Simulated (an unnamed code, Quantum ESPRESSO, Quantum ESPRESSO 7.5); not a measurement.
# Gate doping of 1T-SiS2, 1 layer

Wanted: induced charge and band edges of 1T-SiS2, 1 layer beside a charged plate.

Program: Quantum ESPRESSO 7.5. Level of theory: plane-wave DFT, PBEsol, GBRV ultrasoft pseudopotentials (geometry by the unnamed code with PAW datasets; geometry under PBE). Results are calculated unless marked as measured.

## Step 1: The starting structure

The cell holds 3 atoms: 2 S and 1 Si. Cell: a = 3.300 Å, b = 3.300 Å, c = 23.789 Å, α = 90.0°, β = 90.0°, γ = 120.0°. It derives from SiS2. Vacuum lies along c.

This sheet is a model structure: its symmetry is held, and its stability is not tested here.

## Step 2: Geometry from the unnamed code

A relaxation in the unnamed code fixes the structure of this slab for the runs on it.

The input, input.yaml:

```yaml
crystal:
  lattice:
    - [3.3, 0.0, 0.0]
    - [-1.65, 2.8578838325, 0.0]
    - [0.0, 0.0, 23.788854382]
  atoms:
    - { symbol: S, position: [0.6666666667, 0.3333333333, 0.462401418] }
    - { symbol: Si, position: [0.0, 0.0, 0.5] }
    - { symbol: S, position: [0.3333333333, 0.6666666667, 0.537598582] }
kpoints:
  mp_grid: { grid: [12, 12, 1] }
hamiltonian:
  xc: pbe
scf:
  occupations: { method: fermi_dirac, width: 0.05 }
  convergence: { dr2_threshold: 1.0e-08 }
efield:
  axis: 3
  dipole_correction: true
  ramp_position: 0.97
  ramp_width: 0.04
relax:
  f_tol: 0.01
  cell: { fix: [c, alpha, beta] }
output:
  write_potential: true
  write_density: true
  volumetric_format: npy
```

Command:

```
$ dft run input.yaml --threads 4 --pin off --max-ram 8192MiB --backend cpu --events-out ev --progress --plain --runs-dir out
```

Numbers of over 12 decimals in the logs are rounded to 6 here.

The log of the run:

```text
Warning: relax.cell: scf.convergence.dr2_threshold = 1e-8 eV is looser than the 3e-10 eV advised for a relaxation that steers and ends on the stress (1e-10 eV for each atom of the cell: 3). What an SCF threshold leaves in a stress goes as its square root, and in the free energy as the threshold itself, and one threshold admits the most on a small cell: [figures from the program's tests cut] Set scf.convergence.dr2_threshold to 3e-10 eV or tighter. The threshold is an SCF's pass mark: one that does not reach it within its budget of iterations ends unconverged, or closes short of it on a stop that the run arms, and scf.convergence.dr2_threshold's page says what that costs each kind of run
Engine: dft, aarch64-unknown-linux-gnu
Pseudopotentials: kind: paw
Pseudopotential: S, paw, valence charge 6, recommended cutoff 420 eV (normal), S.paw
Pseudopotential: Si, paw, valence charge 4, recommended cutoff 420 eV (normal), Si.paw
Functional definition: PBE
  parameter kappa = 0.804
  parameter beta = 0.066725
  exchange = pbe_x(kappa = kappa, mu = beta*pi^2/3)
  correlation = pbe_c(beta = beta)
Crystal: 3 atoms, lattice volume = 224.353 Å³
Basis set: ecut = 420 eV, 4495 PW (Γ), exchange–correlation on 48×48×320 points (8 copies of the dense FFT grid, shifted against one another)
Bands: 12, of which v1, the nominal top of the filled ones, is band 8 counted from 1 (7 counted from 0)
Symmetry: 6 space group operations
k-points: 19 of 144 (time reversal used)
Non-local potential: S, projectors of the file, l = 0: 2, l = 1: 2, l = 2: 2
Non-local potential: Si, projectors of the file, l = 0: 2, l = 1: 2, l = 2: 2
PAW form: soft (Blöchl's): semilocal exchange-correlation on the pseudo side does not see the compensation charge
PAW one-centre angular grid: S, 110 points (default); XC on 64 Gauss nodes
PAW one-centre angular grid: Si, 110 points (default); XC on 64 Gauss nodes
Initial density: superposition of atomic densities (neutral atoms: chi_scale 0, normalization atom), corrected by the library's trained network
Initial wavefunctions: pseudopotential atomic-orbital guess
Functional: x = pbe(κ = 0.804, μ = 0.219515), c = pbe(β = 0.066725)
SCF iter   1: F=—  HF=-2438.689851 eV  |F-HF|=—  |Δ(HF+E_count)|=         —  Δρ=2.51e-3  dr2=8.92e-3  ethr=1.77e-3  p=0.000 e·Å  D=3.00e-6 V/Å  ΔV_dip=-0.00 eV  dr2_dipole=6.02e-10  V_vac-E_F(+/−)=4.77/4.77 eV  ⟨swp⟩=9.5  Hψ=2265  notcnv=0
efield: sawtooth ramp at fractional position 0.9700 (set: `efield.ramp_position`, or a place that a band, a saddle search or an elastic batch's reference lends), width 0.0400; the density the first Hamiltonian is built on has a dipole p = 0.000 e·Å; the dipole correction subtracts the counter field D = 3.00e-6 V/Å, which shifts the + side's vacuum level by -0.00 eV against the − side's; the planar-averaged density in the ramp window peaks in size at 3.0e-6 e/Å³
preconditioner: auto → none  [insulator: Δε(μ)=1.672 eV  Ē_g=11.965 eV  σ=0.050 eV  W_gap=1.00  n_scr=12 (ndim 8)  ℏωp=9.9 eV  f_vac=0.752  D(μ)=0.00/eV (n_scr^D=0)  ε∞_Penn≈1.7]
SCF iter   2: F=—  HF=-2438.686908 eV  |F-HF|=—  |Δ(HF+E_count)|=   2.94e-3  Δρ=1.05e-3  dr2=1.40e-3  ethr=5.57e-5  p=-0.000 e·Å  D=-1.26e-5 V/Å  ΔV_dip=0.00 eV  dr2_dipole=9.40e-10  V_vac-E_F(+/−)=4.75/4.75 eV  ⟨swp⟩=3.2  Hψ=614  notcnv=0
SCF iter   3: F=—  HF=-2438.687815 eV  |F-HF|=—  |Δ(HF+E_count)|=   9.07e-4  Δρ=3.73e-4  dr2=5.85e-4  ethr=8.75e-6  p=0.000 e·Å  D=1.87e-5 V/Å  ΔV_dip=-0.00 eV  dr2_dipole=7.45e-9  V_vac-E_F(+/−)=4.79/4.79 eV  ⟨swp⟩=2.8  Hψ=473  notcnv=0
SCF iter   4: F=—  HF=-2438.687861 eV  |F-HF|=—  |Δ(HF+E_count)|=   4.65e-5  Δρ=9.01e-5  dr2=1.52e-5  ethr=3.65e-6  p=-0.000 e·Å  D=-2.35e-5 V/Å  ΔV_dip=0.00 eV  dr2_dipole=1.59e-8  V_vac-E_F(+/−)=4.77/4.77 eV  ⟨swp⟩=2.0  Hψ=368  notcnv=0
SCF iter   5: F=—  HF=-2438.687902 eV  |F-HF|=—  |Δ(HF+E_count)|=   4.03e-5  Δρ=2.11e-5  dr2=2.69e-6  ethr=9.50e-8  p=0.000 e·Å  D=1.01e-4 V/Å  ΔV_dip=-0.00 eV  dr2_dipole=2.48e-7  V_vac-E_F(+/−)=4.77/4.77 eV  ⟨swp⟩=2.6  Hψ=438  notcnv=0
SCF iter   6: F=—  HF=-2438.687877 eV  |F-HF|=—  |Δ(HF+E_count)|=   2.47e-5  Δρ=1.73e-5  dr2=5.42e-6  ethr=1.68e-8  p=-0.000 e·Å  D=-1.91e-4 V/Å  ΔV_dip=0.00 eV  dr2_dipole=8.99e-7  V_vac-E_F(+/−)=4.77/4.77 eV  ⟨swp⟩=3.5  Hψ=442  notcnv=0
SCF iter   7: F=—  HF=-2438.687876 eV  |F-HF|=—  |Δ(HF+E_count)|=   9.14e-7  Δρ=5.14e-6  dr2=2.22e-7  ethr=1.68e-8  p=-0.000 e·Å  D=-3.37e-5 V/Å  ΔV_dip=0.00 eV  dr2_dipole=2.92e-8  V_vac-E_F(+/−)=4.77/4.77 eV  ⟨swp⟩=2.0  Hψ=274  notcnv=0
SCF iter   8: F=—  HF=-2438.687876 eV  |F-HF|=—  |Δ(HF+E_count)|=   7.57e-9  Δρ=1.61e-6  dr2=1.11e-8  ethr=1.39e-9  p=-0.000 e·Å  D=-2.27e-6 V/Å  ΔV_dip=0.00 eV  dr2_dipole=8.02e-11  V_vac-E_F(+/−)=4.77/4.77 eV  ⟨swp⟩=2.6  Hψ=387  notcnv=0
SCF iter   9: F=-2438.687876 eV  HF=-2438.687876 eV  |F-HF|=3.68e-10  |Δ(HF+E_count)|=   1.92e-9  Δρ=6.43e-7  dr2=1.64e-9  ethr=6.25e-11  p=-0.000 e·Å  D=-1.25e-7 V/Å  ΔV_dip=0.00 eV  dr2_dipole=2.82e-14  V_vac-E_F(+/−)=4.77/4.77 eV  ⟨swp⟩=10.2  Hψ=1648  notcnv=0
SCF 1 converged in 9 iterations: F = -2438.687876 eV  dr2 = 1.64e-9
  greatest PAW one-centre occupation: 0.873 electrons in one spin orbital (limit 2), on the S atom at site 0 (counted from 0), in its partial waves of l = 0
relax step   1: F+E_penalty+E_count = -2438.68787598 eV  Δ(F+E_penalty+E_count) = +0.000e0 eV  max|allowed force component| = 6.436e0 eV/Å  Δτ_max = 0.0000 Å  P = +9.259 GPa  Ω = 224.353 Å³  fix = [c, alpha, beta]  reactions: c +8.223 GPa  (9 SCF iters, accepted)
Crystal: 3 atoms, lattice volume = 229.343 Å³
Basis set: ecut = 420 eV, 4567 PW (Γ), exchange–correlation on 48×48×320 points (8 copies of the dense FFT grid, shifted against one another)
Initial density: handed on by an earlier stage of this run
Initial wavefunctions: those handed on with the density
iter 1 solved again at ethr=2.74e-3 eV; its pass at ethr=3.10e-3 eV (dr2=4.39e-1 eV) is discarded
SCF iter   1: F=—  HF=-2440.933879 eV  |F-HF|=—  |Δ(HF+E_count)|=         —  Δρ=9.74e-3  dr2=4.20e-1  ethr=2.74e-3  p=-0.000 e·Å  D=-1.53e-7 V/Å  ΔV_dip=0.00 eV  dr2_dipole=8.76e-13  V_vac-E_F(+/−)=5.25/5.25 eV  ⟨swp⟩=1.0  Hψ=2219  notcnv=0
[...]
SCF iter   9: F=-2441.580250 eV  HF=-2441.580250 eV  |F-HF|=3.53e-9  |Δ(HF+E_count)|=   1.32e-8  Δρ=1.07e-6  dr2=4.43e-9  ethr=6.25e-11  p=-0.000 e·Å  D=-4.87e-6 V/Å  ΔV_dip=0.00 eV  dr2_dipole=7.37e-10  V_vac-E_F(+/−)=5.84/5.84 eV  ⟨swp⟩=9.1  Hψ=1759  notcnv=0
SCF 3 converged in 9 iterations: F = -2441.580250 eV  dr2 = 4.43e-9
  greatest PAW one-centre occupation: 0.867 electrons in one spin orbital (limit 2), on the S atom at site 0 (counted from 0), in its partial waves of l = 0
relax step   3: F+E_penalty+E_count = -2441.58024975 eV  Δ(F+E_penalty+E_count) = -7.528e-1 eV  max|allowed force component| = 5.221e-1 eV/Å  Δτ_max = 0.1973 Å  P = +0.477 GPa  Ω = 224.981 Å³  energy of the carried Pulay correction = -1.665e-5 eV  fix = [c, alpha, beta]  reactions: c +0.960 GPa  (9 SCF iters, accepted)
[...]
relax step   4: F+E_penalty+E_count = -2441.59632384 eV  Δ(F+E_penalty+E_count) = -1.607e-2 eV  max|allowed force component| = 6.488e-2 eV/Å  Δτ_max = 0.0407 Å  P = +0.075 GPa  Ω = 222.866 Å³  energy of the carried Pulay correction = +3.961e-5 eV  fix = [c, alpha, beta]  reactions: c -0.123 GPa  (8 SCF iters, accepted)
[...]
relax step   5: F+E_penalty+E_count = -2441.59744177 eV  Δ(F+E_penalty+E_count) = -1.118e-3 eV  max|allowed force component| = 1.579e-2 eV/Å  Δτ_max = 0.0068 Å  P = +0.065 GPa  Ω = 223.887 Å³  energy of the carried Pulay correction = +1.239e-5 eV  fix = [c, alpha, beta]  reactions: c +0.031 GPa  (7 SCF iters, accepted)
[...]
relax step   6: F+E_penalty+E_count = -2441.59757045 eV  Δ(F+E_penalty+E_count) = -1.287e-4 eV  max|allowed force component| = 1.613e-3 eV/Å  Δτ_max = 0.0002 Å  P = -0.000 GPa  Ω = 224.442 Å³  energy of the carried Pulay correction = -2.351e-6 eV  fix = [c, alpha, beta]  reactions: c -0.002 GPa  (7 SCF iters, accepted)
Initial wavefunctions: pseudopotential atomic-orbital guess (no wavefunctions were taken with the density)
iter 1 solved again at ethr=7.06e-7 eV; its pass at ethr=3.10e-3 eV (dr2=1.13e-4 eV) is discarded
SCF iter   1: F=—  HF=-2441.597580 eV  |F-HF|=—  |Δ(HF+E_count)|=         —  Δρ=9.07e-7  dr2=2.50e-9  ethr=7.06e-7  p=0.000 e·Å  D=1.72e-6 V/Å  ΔV_dip=-0.00 eV  dr2_dipole=2.81e-10  V_vac-E_F(+/−)=5.76/5.76 eV  ⟨swp⟩=3.7  Hψ=3049  notcnv=0
efield: sawtooth ramp at fractional position 0.9700 (set: `efield.ramp_position`, or a place that a band, a saddle search or an elastic batch's reference lends), width 0.0400; the density the first Hamiltonian is built on has a dipole p = 0.000 e·Å; the dipole correction subtracts the counter field D = 1.72e-6 V/Å, which shifts the + side's vacuum level by -0.00 eV against the − side's; the planar-averaged density in the ramp window peaks in size at 4.4e-8 e/Å³
eigensolver tolerance schedule: the retry pair's looser diagonalisation over-reported the residual by 45196.99 of it (diagonalisation noise at an unbounded share of the residual, at the tolerance the schedule requests for it); recorded, not acted on — ethr = c·dr2/N_el stays at c = 1.0e-1
preconditioner: auto → none  [insulator: Δε(μ)=1.407 eV  Ē_g=10.806 eV  σ=0.050 eV  W_gap=1.00  n_scr=12 (ndim 8)  ℏωp=9.9 eV  f_vac=0.717  D(μ)=0.00/eV (n_scr^D=0)  ε∞_Penn≈1.8]
SCF iter   2: F=—  HF=-2441.597572 eV  |F-HF|=—  |Δ(HF+E_count)|=   8.42e-6  Δρ=9.72e-7  dr2=1.28e-8  ethr=1.56e-11  p=-0.000 e·Å  D=-8.93e-6 V/Å  ΔV_dip=0.00 eV  dr2_dipole=2.34e-9  V_vac-E_F(+/−)=5.76/5.76 eV  ⟨swp⟩=16.1  Hψ=2357  notcnv=0
SCF iter   3: F=-2441.597573 eV  HF=-2441.597572 eV  |F-HF|=3.57e-7  |Δ(HF+E_count)|=   8.99e-8  Δρ=4.67e-7  dr2=7.93e-10  ethr=1.56e-11  p=0.000 e·Å  D=5.79e-7 V/Å  ΔV_dip=-0.00 eV  dr2_dipole=6.53e-11  V_vac-E_F(+/−)=5.76/5.76 eV  ⟨swp⟩=7.1  Hψ=1511  notcnv=0
SCF 7 converged in 3 iterations: F = -2441.597573 eV  dr2 = 7.93e-10
relax step   7: F+E_penalty+E_count = -2441.59757253 eV  Δ(F+E_penalty+E_count) = -2.079e-6 eV  max|allowed force component| = 1.622e-3 eV/Å  Δτ_max = 0.0000 Å  P = -0.002 GPa  Ω = 224.442 Å³  fix = [c, alpha, beta]  reactions: c -0.003 GPa  stress off target by 1.11e-3 GPa on what of the cell is left free  SCF on the basis re-selected at this cell (its energy is not comparable with the rows above)  (3 SCF iters)
basis re-selected at this cell: Δ(F+E_penalty+E_count) = -2.079e-6 eV, ΔP = -0.001 GPa vs the last step (what re-selecting the basis moved, of the pressure what is left beyond the Pulay correction that the steps carried, after the strain that the cell walked since its last selection, with what the two solves' SCF thresholds leave and, on support functions, any second-order correction that the steps lacked; it is no m [...]
WARN: The input density's exchange-correlation potential varies sharply where the density is thin. Do not read a vacuum level from v_tot or v_xc, or from such a field of the output density. On a cell that repeats whose density bears no net charge and no dipole along the vacuum's axis use v_es (v_loc + v_h of the components); under efield.dipole_correction with no amplitude use v_es + v_field, which holds any external [...]
SCF converged after 3 iterations
Free energy (F): -2441.597573 eV
Harris-Foulkes:  -2441.597572 eV  (|F-HF|=3.57e-7)
Internal energy: -2441.597572 eV  (E = F + TS)
E sigma→0 (E₀):  -2441.597572 eV
Entropy (-TS):   -0.000000 eV (-0.000 meV/atom)
Fermi energy:    -2.706058 eV
Dipole field:    D = -0.000010 V/Å  (p = -0.000012 e·Å, saw-weighted, corrected)
Work function:   Φ+ = 5.7584 eV   Φ− = 5.7582 eV
Levels:          The Fermi level and band energies are counted from a zero that moves with the ramp; work functions are not
--- Per-component energies (eV) ---
  E_band       = -142.300459
  E_kinetic    = 258.488528
  E_local      = -6664.211249  (includes V_loc(G=0)·N_el)
  E_nonlocal   = 80.384107
  E_hartree    = 3209.461329
  E_xc         = -250.750334
  E_vxc        = -223.577234  (∫ρ·V_xc dr)
  E_paw        = -1713.176551  (= ΣΔE_a)
  E_vpaw       = -12.308164  (= ΣTr[D̂ρ^β])
  E_aug_tail   = 0.000008  (compensation charges beyond the density's cutoff)
  E_efield     = 0.000000  (sawtooth field / dipole correction)
  E_vefield    = 0.000037  (∫n·V_field dr)
  E_ewald      = 2638.206590
  E_smearing   = -0.000000  (= −TS)
  E_closure    = -0.000000  (closes the sum)
  Σ components = -2441.597573   (vs F -2441.597573, Δ=0.00e0)
--- Forces (eV/Å), atoms counted from 1 ---
  atom   1  S      0.00000000     0.00000000     0.00159112
  atom   2  Si     0.00000000    -0.00000000     0.00003410
  atom   3  S      0.00000000    -0.00000000    -0.00162020
  max |Σ_I F_I| component: 5.02e-6 eV/Å
--- Stress (GPa, compression-positive) ---
       -0.001114      -0.000000       0.000000
        0.000000      -0.001114       0.000000
        0.000000       0.000000      -0.003011
  P = ⅓ Tr σ = -0.0017 GPa (-0.017 kbar)
--- Band table (eV; the first three rows and the last of 19) ---
  k-point 0: bands = [... 4 lower, -3.8609, -3.8609, -3.8021, -3.8021, 0.4087, 1.1125, 1.7746, 1.7746]
  k-point 1: bands = [... 4 lower, -4.4604, -4.3977, -4.0061, -3.4838, 0.6973, 1.4829, 1.9103, 1.9766]
  k-point 2: bands = [... 4 lower, -5.0201, -4.9435, -4.3700, -3.4347, 0.2358, 2.0173, 2.5172, 2.7903]
  k-point 18: bands = [... 4 lower, -8.2014, -7.7221, -4.4466, -4.4466, -0.2643, 3.1282, 3.1282, 4.4241]
--- Relaxed structure (6 steps of the walk, 6 accepted, 1 SCFs on fresh bases) ---
  F+E_penalty+E_count = -2441.59757253 eV   max|allowed force component| = 1.622e-3 eV/Å   (the final SCF, on the basis selected at the relaxed cell)
  cell:  # Å, volume = 224.4417 Å³
    - [3.300652, 0, 0]
    - [-1.650326, 2.858448, 0]
    - [0, 0, 23.788854382]
  atoms:
    - { symbol: S, position: [0.666667, 0.333333, 0.444354] }
    - { symbol: Si, position: [0, 0, 0.500000] }
    - { symbol: S, position: [0.333333, 0.666667, 0.555646] }
```

Elapsed: 7.6 s, on 4 threads of Arm Neoverse V2, shared host; peak memory 0.45 GiB; 28 s of CPU time.

Relaxation path:

```tsv
step	energy less that of the first step (eV)	largest force component (eV/Å)	pressure (GPa)	volume (Å³)
1	0.0000	6.4364	9.26	224.35
2	-2.1396	3.3845	3.54	229.34
3	-2.8924	0.5221	0.48	224.98
4	-2.9084	0.0649	0.08	222.87
5	-2.9096	0.0158	0.06	223.89
6	-2.9097	0.0016	0.00	224.44
7*	-2.9097	0.0016	0.00	224.44
```

Relaxation steps marked * repeat the geometry before them on a plane-wave basis chosen anew for their cell, so energy and pressure can jump there.

```tsv
cell as run	before	after	change
a (Å)	3.300	3.301	+0.0 %
b (Å)	3.300	3.301	+0.0 %
```

The atoms that moved most (Å, along periodic axes as changes of fractional coordinates times the final cell, across vacuum about the mean position):

```tsv
atom	dx	dy	dz	length
S3	0.000	0.000	0.429	0.429
S1	0.000	0.000	-0.429	0.429
```

Final coordinates:

```xyz
3
Lattice="3.3007 0.0000 0.0000 -1.6503 2.8584 0.0000 0.0000 0.0000 23.7889" Properties=species:S:1:pos:R:3
S     1.6503    0.9528   10.5707
Si    0.0000    0.0000   11.8944
S     0.0000    1.9056   13.2182
```

Read from the output:

| Quantity | Value |
| --- | --- |
| free energy | -2441.5976 eV |
| Fermi energy | -2.706 eV |
| gap by band count | 1.407 eV |
| symmetry operations | 6 |
| dipole along the normal | -1.20e-5 e·Å |
| vacuum level at the upper face over a Fermi level inside the gap | 5.758 eV |
| vacuum level at the lower face over a Fermi level inside the gap | 5.758 eV |

[end of part 1 of 8]

[Logs are printed without paths, hosts, clocks, repeated set-up lines and the standing remarks that a program may print on its own settings, such as how far it seeks lower states.]

[Hosts, paths, dates, database ids (printed as entryN), source tags and the programs' standing remarks are cut or masked in the printed files.]

[Maps of the electrostatic potential energy from the unnamed code leave out the sawtooth potential of an applied field or a dipole correction, so their vacuum need not be flat; planar profiles and work functions include it.]
